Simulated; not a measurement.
# Lattice dynamics of BaO (model cell, started as zinc blende), part 2 of 3

Wanted: phonon frequencies of BaO (model cell, started as zinc blende) and what follows from them.

DFT PBEsol, scalar-relativistic, plane waves, PAW.

So far. Step 3 (Relaxing to small forces for the phonons): The forces vanish by symmetry and the pressure is -0.008 GPa, within the tolerances set. The cell now holds 25.17 Å³/atom. The relaxed cell has a = 5.861 Å (conventional setting).

The structure was built from a prototype and need not be the compound's stable phase.

## Step 4: Linear response at the zone centre

The zone centre comes first: it holds the modes that light can see, as far as symmetry allows. The response to a homogeneous field gives the Born charges and the dielectric tensor, and its change with displacement the Raman tensors.

File input.yaml:

```yaml
crystal:
  lattice:
    - [0.0, 2.9307428702, 2.9307428702]
    - [2.9307428702, 0.0, 2.9307428702]
    - [2.9307428702, 2.9307428702, 0.0]
  atoms:
    - { symbol: Ba, position: [0.0, 0.0, 0.0] }
    - { symbol: O, position: [0.25, 0.25, 0.25] }
kpoints:
  mp_grid: { grid: [8, 8, 8] }
hamiltonian:
  xc: pbesol
scf:
  occupations: { method: fixed }
output:
  eigenvalues: true
phonons:
  method: dfpt
  dielectric: true
  rigid_motions: translations
  raman: true
```

Run with:

```console
> dft run input.yaml --threads 4 --pin off --max-ram 7168MiB --backend cpu --events-out ev --progress --plain --runs-dir out
```

Numbers of over 12 decimals in the logs are rounded to 6 here.

Log:

```text
[...]
Crystal: 2 atoms, lattice volume = 50.346 Å³
Basis set: ecut = 420 eV, 941 PW (Γ), exchange–correlation on 60×60×60 points (8 copies of the dense FFT grid, shifted against one another)
Bands: 12, of which v1, the nominal top of the filled ones, is band 8 counted from 1 (7 counted from 0)
Symmetry: 24 space group operations
k-points: 95 of 512 (irreducible under 4 space group operations, time reversal used)
[...]
SCF iter   1: F=—  HF=-6425.962169 eV  |F-HF|=—  |Δ(HF+E_count)|=         —  Δρ=9.17e-3  dr2=3.72e-2  ethr=1.77e-3  ⟨swp⟩=4.1  Hψ=6832  notcnv=0  defer=158
[...]
SCF iter   8: F=-6425.956957 eV  HF=-6425.956957 eV  |F-HF|=9.09e-13  |Δ(HF+E_count)|=  1.86e-10  Δρ=2.69e-7  dr2=2.41e-11  ethr=1.00e-12  ⟨swp⟩=10.6  Hψ=9581  notcnv=0
SCF 1 converged in 8 iterations: F = -6425.956957 eV  dr2 = 2.41e-11
[...]
DFPT response loops at Γ: preconditioner auto → none (the input reference at scf.mixing.eps_inf says where Resta's filter doesn't serve); β = 0.50; Broyden in place of MSR1
── the response to a field inside a basis, on 8×8×8 k-points: an SCF that follows is theirs, and a resumed run solves both again ──
Bands: 9, of which v1, the nominal top of the filled ones, is band 8 counted from 1 (7 counted from 0)
k-points: 60 of 512 (irreducible under 6 space group operations, time reversal used)
[...]
Eigensolver: Dense (60 Hₖ)
SCF iter   1: F=—  HF=-6425.958701 eV  |F-HF|=—  |Δ(HF+E_count)|=         —  Δρ=3.59e-4  dr2=1.12e-5  ethr=1.00e-1
[...]
SCF iter   6: F=-6425.958704 eV  HF=-6425.958704 eV  |F-HF|=3.64e-12  |Δ(HF+E_count)|=  5.46e-11  Δρ=1.12e-7  dr2=3.24e-12  ethr=1.00e-12
SCF 1 converged in 6 iterations: F = -6425.958704 eV  dr2 = 3.24e-12
[...]
SCF converged after 8 iterations
Free energy (F): -6425.956957 eV
[...]
Internal energy: -6425.956957 eV  (E = F + TS)
E sigma→0 (E₀):  -6425.956957 eV
Fermi energy:    6.237318 eV
[...]
--- Band table (eV; the first three rows and the last of 95) ---
  k-point 0: bands = [... 4 lower, -3.7736, 4.9423, 4.9423, 4.9423, 8.5046, 13.2391, 13.2391, 13.8564]
  k-point 1: bands = [... 4 lower, -3.7805, 4.9681, 5.0172, 5.0172, 8.9721, 12.7732, 12.7732, 13.5412]
  k-point 2: bands = [... 4 lower, -3.8149, 5.1858, 5.1858, 5.1979, 9.8967, 12.4569, 12.4569, 13.0876]
  k-point 94: bands = [... 4 lower, -3.1441, 5.3740, 5.6626, 6.1217, 10.4464, 10.7034, 13.4949, 14.4424]
--- Phonons (Γ-DFPT): 2 representative perturbations + reference, on 95 of 512 k-points (Σ response iterations 7) ---
  k mesh reduced under 4 symmetry operations, with k and −k counted as one. Each operation leaves every solved perturbation unchanged. A smaller set is not considered because the run solves the response to a homogeneous field
  ASR residual: 4.116e-4 → 0.000e0 eV/Å²; symmetrization residual: 1.445e-7 eV/Å²
  ASR residual per site (eV/Å²): 8.37e-5 4.12e-4
  Γ frequencies (cm⁻¹): 0.00 0.00 0.00 269.10 269.10 269.10
  ε∞ (high-frequency dielectric tensor):
        3.881898     0.000000    -0.000000
       -0.000000     3.881898    -0.000000
       -0.000000    -0.000000     3.881898
  ε⁰ (static dielectric tensor: ions relaxed, cell fixed):
        9.500527     0.000000    -0.000000
        0.000000     9.500527    -0.000000
       -0.000000    -0.000000     9.500527
  ε⁰ − ε∞ (ionic part):
        5.618629     0.000000    -0.000000
        0.000000     5.618629    -0.000000
       -0.000000    -0.000000     5.618629
  softest optical mode at Γ: 269.10 cm⁻¹; the repairs (sum rule, projections) moved no ω² at Γ by more than (2.65 cm⁻¹)²
  Born effective charges Z* (e; rows j = field, columns β = displacement):
    site 0:
         2.44239   -0.00000   -0.00000
         0.00000    2.44239    0.00000
         0.00000    0.00000    2.44239
    site 1:
        -2.44239    0.00000    0.00000
        -0.00000   -2.44239   -0.00000
        -0.00000    0.00000   -2.44239
  Z* charge neutrality: 6.017e-6 e pre-enforcement
  k-mesh period / interband length: 33.2 Å / 1.28 Å = 25.88 at k = (0.0000, 0.0000, 0.0000), direct gap 3.562 eV — 14 or more, which is no proof of convergence
  Raman tensors (in the event stream and the table raman_tensors.tsv): an entry may err by 8.7e-3 Å², one of the second-order susceptibility by 8.7e-2 pm/V (basis, points and sum rule); their sum over the sites missed zero by 1.073e-4 Å² ahead of its enforcement
  optical modes at Γ without the LO–TO term, one row a degenerate level:
      ω (cm⁻¹)  modes    IR ((D/Å)²/amu)  static Raman (Å⁴/amu)  depolarisation
        269.10      3            28.8124               148.7792           0.750
  optical modes at Γ + LO–TO along q̂ = [1.0000, 0.0000, 0.0000]:
      ω (cm⁻¹)  modes    IR ((D/Å)²/amu)  static Raman (Å⁴/amu)  depolarisation
        269.10      2            19.2083                99.1861           0.750
        420.98      1             9.6041                32.6082           0.750
  optical modes at Γ + LO–TO along q̂ = [0.0000, 1.0000, 0.0000]:
      ω (cm⁻¹)  modes    IR ((D/Å)²/amu)  static Raman (Å⁴/amu)  depolarisation
        269.10      2            19.2083                99.1861           0.750
        420.98      1             9.6041                32.6082           0.750
  optical modes at Γ + LO–TO along q̂ = [0.0000, 0.0000, 1.0000]:
      ω (cm⁻¹)  modes    IR ((D/Å)²/amu)  static Raman (Å⁴/amu)  depolarisation
        269.10      2            19.2083                99.1861           0.750
        420.98      1             9.6041                32.6082           0.750
```

Wall time 31 s (4 threads of AMD EPYC 9R14 (Zen 4), shared host); peak memory 0.73 GiB; 1.9 min of CPU time.

The column dr2 measures how far the density is from self-consistency, as an energy; F and HF (Harris–Foulkes) agree once it is small.

Numbers from this step:

```
sum-rule residual before enforcement                    : 4.12e-4 eV/Å²
miss of the charge sum rule                             : 6.02e-6 e
point group                                             : -43m
highest optical mode at the zone centre (no LO-TO term) : 269.1 cm⁻¹
lowest optical zone-centre mode                         : 269.1 cm⁻¹
mean high-frequency dielectric constant                 : 3.882
largest Born charge (third of the trace)                : 2.442 e
mean static dielectric constant                         : 9.501
top of the zone-centre spectrum with the field          : 421.0 cm⁻¹
```

Without the LO-TO term. Patterns of degenerate modes are one choice out of their space. Modes at Γ, with each element's share of the kinetic energy:

```
mode  frequency (cm⁻¹)  symmetry  Ba %  O %
   1               0.0  acoustic    90   10
   2               0.0  acoustic    90   10
   3               0.0  acoustic    90   10
   4             269.1        T2    10   90
   5             269.1        T2    10   90
   6             269.1        T2    10   90
```

Displacements in mode 6 (269.1 cm⁻¹), the largest set to 1:
```
Ba1  0.00 -0.12  0.03
O2   0.00  1.00 -0.27
```

Optical modes at the zone centre, without and with the macroscopic field of the longitudinal modes; each column is sorted by frequency, so a row need not hold one and the same mode. Modes with and without the field, by row:

```
rank among optical modes  no field (cm⁻¹)  q along (1, 0, 0) (cm⁻¹)
                       1            269.1                     269.1
                       2            269.1                     269.1
                       3            269.1                       421
```

Born charge (rows field, columns displacement) (e), principal values of the symmetric part by kind of site:

```
atom  atoms with these values    low  middle   high   mean
 Ba1                        1   2.44    2.44   2.44   2.44
  O2                        1  -2.44   -2.44  -2.44  -2.44
```

In full for O2:

```
-2.44  0.00  0.00
 0.00 -2.44  0.00
 0.00  0.00 -2.44
```

High-frequency dielectric tensor:

```
3.88 0.00 0.00
0.00 3.88 0.00
0.00 0.00 3.88
```

Static dielectric tensor (ions relaxed, fixed cell):

```
9.50 0.00 0.00
0.00 9.50 0.00
0.00 0.00 9.50
```

Transverse modes. Infrared lines, with heights relative to the strongest:

```
position (cm⁻¹)  label  relative intensity
            269     T2                 100
```

Activity x (w_L - w)^4 (n + 1)/w, 532 nm, 300 K; modes without the macroscopic field alone. Lines of the Raman spectrum (strongest = 100):

```
position (cm⁻¹)  label  relative intensity
            269     T2                 100
```

Static second-order susceptibility (pm/V), twice the coefficient d of second-harmonic generation. Second order susceptibility, by row:

```
field along  xx  yy  zz     yz     xz     xy
          x   0   0   0  58.14      0      0
          y   0   0   0      0  58.14      0
          z   0   0   0      0      0  58.14
```

Before it was imposed, the acoustic sum rule was missed by 4.1e-4 eV/Å² and the charge sum rule by 6.0e-6 e. Small misses are needed for a sound result but don't prove that mesh and cutoff are converged. The lowest optical mode is real, 269 cm⁻¹.

[end of part 2 of 3]

[Logs are printed without paths, hosts, clocks, repeated set-up lines and the standing remarks that a program may print on its own settings, such as how far it seeks lower states.]

[Hosts, paths, dates, database ids (printed as entryN), source tags and the programs' standing remarks are cut or masked in the printed files.]
